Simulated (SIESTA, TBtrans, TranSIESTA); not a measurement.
# Green-function transport: Al chain with one bond drawn out by 0.3 Å, first of a series, part 5 of 5

How does the conductance change along a series of junctions, the first being Al chain with one bond drawn out by 0.3 Å? The current runs along the third cell vector; the first and last atoms are layers of the leads.

SIESTA 5.4.2, TranSIESTA 5.4.2 and TBtrans 5.4.2; PBE, numerical atomic orbitals (DZP), PseudoDojo norm-conserving files converted to PSML; Green functions with half-infinite leads (the session's first sound run).

So far, conductance (G₀): step 4 (transmission at zero bias, case stretch 0.3 Å) 1.89; step 11 (another cell, case stretch 1.2 Å) 0.527; step 14 (another cell, case stretch 1.8 Å) 0.0357; step 17 (another cell, case stretch 2.5 Å) 0.00299; step 20 (another cell, case stretch 3.2 Å) 2.5e-4.

## (22) Self-consistent junction under bias, box 9 × 9 × 32 Å, case stretch 3.2 Å, bias 0.5 V

This step: PBE, numerical atomic orbitals (DZP), PseudoDojo norm-conserving files converted to PSML; open system by non-equilibrium Green functions (TranSIESTA 5.4.2).

At this level the bias starts from its own zero-bias density: 0.5 V.

The input, DEV.fdf:

```
SystemLabel DEV
NumberOfAtoms 12
NumberOfSpecies 1
%block ChemicalSpeciesLabel
  1 13 Al
%endblock ChemicalSpeciesLabel
LatticeConstant 1.0 Ang
%block LatticeVectors
  9.000000 0.000000 0.000000
  0.000000 9.000000 0.000000
  0.000000 0.000000 32.000000
%endblock LatticeVectors
AtomicCoordinatesFormat Ang
%block AtomicCoordinatesAndAtomicSpecies
  4.500000 4.500000 1.200000 1
  4.500000 4.500000 3.600000 1
  4.500000 4.500000 6.000000 1
  4.500000 4.500000 8.400000 1
  4.500000 4.500000 10.800000 1
  4.500000 4.500000 13.200000 1
  4.500000 4.500000 18.800000 1
  4.500000 4.500000 21.200000 1
  4.500000 4.500000 23.600000 1
  4.500000 4.500000 26.000000 1
  4.500000 4.500000 28.400000 1
  4.500000 4.500000 30.800000 1
%endblock AtomicCoordinatesAndAtomicSpecies
XC.Functional GGA
XC.Authors PBE
PAO.BasisSize DZP
PAO.EnergyShift 0.01 Ry
PAO.SplitNorm 0.15
Mesh.Cutoff 250 Ry
ElectronicTemperature 300 K
Spin non-polarized
MaxSCFIterations 120
SCF.MustConverge true
SCF.DM.Tolerance 0.002
SCF.H.Tolerance 0.03 eV
TS.SCF.DM.Tolerance 0.0001
TS.SCF.H.Tolerance 3.675e-04 Ry
SCF.Mixer.Method Pulay
SCF.Mixer.Weight 0.1
SCF.Mixer.History 4
WriteMullikenPop 1
%block kgrid.MonkhorstPack
  1 0 0 0.0
  0 1 0 0.0
  0 0 5 0.0
%endblock kgrid.MonkhorstPack
%block TS.Elecs
  Left
  Right
%endblock TS.Elecs
%block TS.Elec.Left
  HS ELEC.TSHS
  DM-init bulk
  chemical-potential Left
  semi-inf-direction -A3
  electrode-position 1
  bulk true
  Eta 0.0001 eV
  Out-of-core true
  tbt.Out-of-core false
%endblock TS.Elec.Left
%block TS.Elec.Right
  HS ELEC.TSHS
  DM-init bulk
  chemical-potential Right
  semi-inf-direction +A3
  electrode-position end -1
  bulk true
  Eta 0.0001 eV
  Out-of-core true
  tbt.Out-of-core false
%endblock TS.Elec.Right
%block TS.ChemPots
  Left
  Right
%endblock TS.ChemPots
%block TS.ChemPot.Left
  mu V/2
  contour.eq
    begin
      C-Left
      T-Left
    end
%endblock TS.ChemPot.Left
%block TS.Contour.C-Left
  part circle
  from -30.0 eV + V/2 to -10 kT + V/2
  points 25
  method g-legendre
%endblock TS.Contour.C-Left
%block TS.Contour.T-Left
  part tail
  from prev to inf
  points 10
  method g-fermi
%endblock TS.Contour.T-Left
%block TS.ChemPot.Right
  mu -V/2
  contour.eq
    begin
      C-Right
      T-Right
    end
%endblock TS.ChemPot.Right
%block TS.Contour.C-Right
  part circle
  from -30.0 eV - V/2 to -10 kT - V/2
  points 25
  method g-legendre
%endblock TS.Contour.C-Right
%block TS.Contour.T-Right
  part tail
  from prev to inf
  points 10
  method g-fermi
%endblock TS.Contour.T-Right
TS.Elecs.Neglect.Principal true
TS.Contours.Eq.Pole 2.5 eV
%block TS.Contours.nEq
  neq
%endblock TS.Contours.nEq
%block TS.Contour.nEq.neq
  part line
  from -|V|/2 - 5 kT to |V|/2 + 5 kT
  delta 0.02 eV
  method mid-rule
%endblock TS.Contour.nEq.neq
SaveElectrostaticPotential true
DM.UseSaveDM true
SolutionMethod transiesta
TS.Voltage 0.5 eV
TS.SCF.dQ.Converge false
TS.Contours.nEq.Eta 0.005 eV
```

On the command line:

```console
OMP_NUM_THREADS=1 mpirun -n 4 siesta DEV.fdf > s5.scf0.5.out
```

What it wrote:

```text
[...]
initatomlists: Number of atoms, orbitals, and projectors:     12   156   216
siesta: k-grid: Number of k-points = 3
ts: Voltage                                         =    0.5000 Volts
Attempting to read DM, EDM from TSDE file... Succeeded...
InitMesh: MESH = 90 x 90 x 320 = 2592000
[...]
iscf     Eharris(eV)        E_KS(eV)     FreeEng(eV)     dDmax    Ef(eV) dHmax(eV)
[...]
ts-scf:   24     -974.043633     -974.043599     -974.043599  0.000400 -3.983487  0.002979
ts-q:    10.699    10.712     1.291    10.712     1.287 -0.948E-02
[...]
ts-q:    10.700    10.712     1.292    10.712     1.287 -0.902E-02
ts-scf:   27     -974.043746     -974.043509     -974.043509  0.000047 -3.983487  0.000846
[...]
SCF Convergence by DM+H criterion
max |DM_out - DM_in|         :     0.0000471911
max |H_out - H_in|      (eV) :     0.0008463727
     Q(TS) - Q(dev)          :    -0.0090225531
SCF cycle converged after 27 iterations
Total charge                  [Q]  :     35.99098
Excess charge                [dQ]  : -9.02255E-03
siesta:         Total =    -728.237286
siesta:         Fermi =      -3.983487
dhscf: Vacuum level (max, mean) =    0.157869   -0.165373 eV
Job completed
```

The job ended after 22 s (4 MPI ranks of Arm Neoverse V2, shared host; peak memory 1.1 GiB).

The open region is not held to a fixed charge; it ends 0.0090 electron under neutrality, which is small.

## (23) Transmission and current under bias, box 9 × 9 × 32 Å, case stretch 3.2 Å, bias 0.5 V

This step: PBE, numerical atomic orbitals (DZP), PseudoDojo norm-conserving files converted to PSML; open system by non-equilibrium Green functions (TBtrans 5.4.2).

The input, TBT.fdf:

```
TS.Voltage 0.5 eV
%block TBT.k
  1 0 0 0.0
  0 1 0 0.0
  0 0 1 0.0
%endblock TBT.k
%block TBT.Contour.line
  from -2.0125 eV to 2.0125 eV
  delta 0.025 eV
  method mid-rule
%endblock TBT.Contour.line
TBT.T.Bulk true
TBT.DOS.Gf true
TBT.T.Eig 3
TBT.Elecs.Eta 0.0001 eV
TBT.DOS.A true
TBT.Current.Orb true
%include DEV.fdf
```

On the command line:

```console
OMP_NUM_THREADS=1 mpirun -n 4 tbtrans TBT.fdf > s5.tbt0.5.out
```

What it wrote:

```text
[set-up: chosen lines alone; mixer, timer, moment and ruler lines and repeats of a warning are left out throughout]
                           *  WELCOME TO TBtrans  *
reinit: Reading from file TBT.fdf
reinit: System Label: DEV
tbt: Number of transport k-points = 1
tbt: Electronic temperature (reference)             =  300.0000 K
tbt: Voltage                                        =    0.5000 Volts
tbt:           >> Electrodes <<
tbt: >> Left
tbt:   Chemical shift                               =    0.250000 eV
tbt:   Electronic temperature                       =  300.000000 K
[...]
tbt:   Chemical shift                               =   -0.250000 eV
tbt:   Electronic temperature                       =  300.000000 K
tbt:   Electrode self-energy imaginary Eta          =  0.1000E-03 eV
ts:              >> TBtrans contour <<
 Left principal cell is perfect!
 Right principal cell is perfect!
Region (4): [A]-device
  [ 5 -- 8 ]
  [ 1 -- 4 ]
  [ 5 -- 6 ]
  [ 9 -- 12 ]
  [ 7 -- 8 ]
Region (3): [TRI] device region
tbt: [memory] sum of electrode and sparse: 580.648 kB
tbt: Estimated file size of DEV.TBT.nc: 1.327 MB
[...]
Currents (ensure entire Fermi function window):
Left -> Right, V [V] / I [A]: 0.500000     V / 0.366945E-08 A
Left -> Right, V [V] / P [W]: 0.500000     V / -.475798E-09 W
```

Wall time 1.2 s (4 MPI ranks); peak memory 0.22 GiB.

The current is 7.34 nA for both spins, so I/V is 1.9e-4 G0. TBtrans prints one spin, half of that.

## (24) Trend over the series

This step: conductance over a series of junctions (SIESTA post-processed).

The members are gathered to read the trend.

The conductance by stretch:

```
stretch (Å)  conductance (G0 = 2e²/h, a cell)
       0.30                              1.89
       0.70                              1.41
       1.20                             0.527
       1.80                            0.0357
       2.50                           0.00299
       3.20                            2.5e-4
```

Thermopower against stretch:

```csv
stretch (Å),thermopower (μV/K)
0.30,0.210
0.70,0.840
1.20,-3.59
1.80,-18.4
2.50,-22.2
3.20,-25.3
```

## (25) What came out

| Property | Result |
| --- | --- |
| conductance, stretch 0.3 Å | 1.89 G₀ |
| conductance, stretch 3.2 Å | 2.5e-4 G₀ |

What this shows: The conductance goes from 1.89 to 2.5e-4 G0 as the stretch goes from 0.3 to 3.2 Å, falling at every step. In the case stretch 0.3 Å the junction passes 94 % of what the lead's channels allow, close to ballistic. The geometry stands as built, unrelaxed; at zero bias the first case bears forces up to 1.6 eV/Å on atoms away from the electrode layers. The leads are evenly spaced chains of single atoms, an idealisation: real ones can dimerise or buckle, and some carry moments. Of the session's 36 records, 14 are not shown: repeated electrode runs and relaxations, cycles of the same form as earlier ones, some side tests of settings, or summaries that rest on unsound runs.

[Logs are printed without paths, hosts, clocks, repeated set-up lines and the standing remarks that a program may print on its own settings, such as how far it seeks lower states.]

[Hosts, paths, dates, database ids (printed as entryN), source tags and the programs' standing remarks are cut or masked in the printed files.]

[The hand estimate by Mott's formula is printed only where it lies within 25 % of the full integral.]
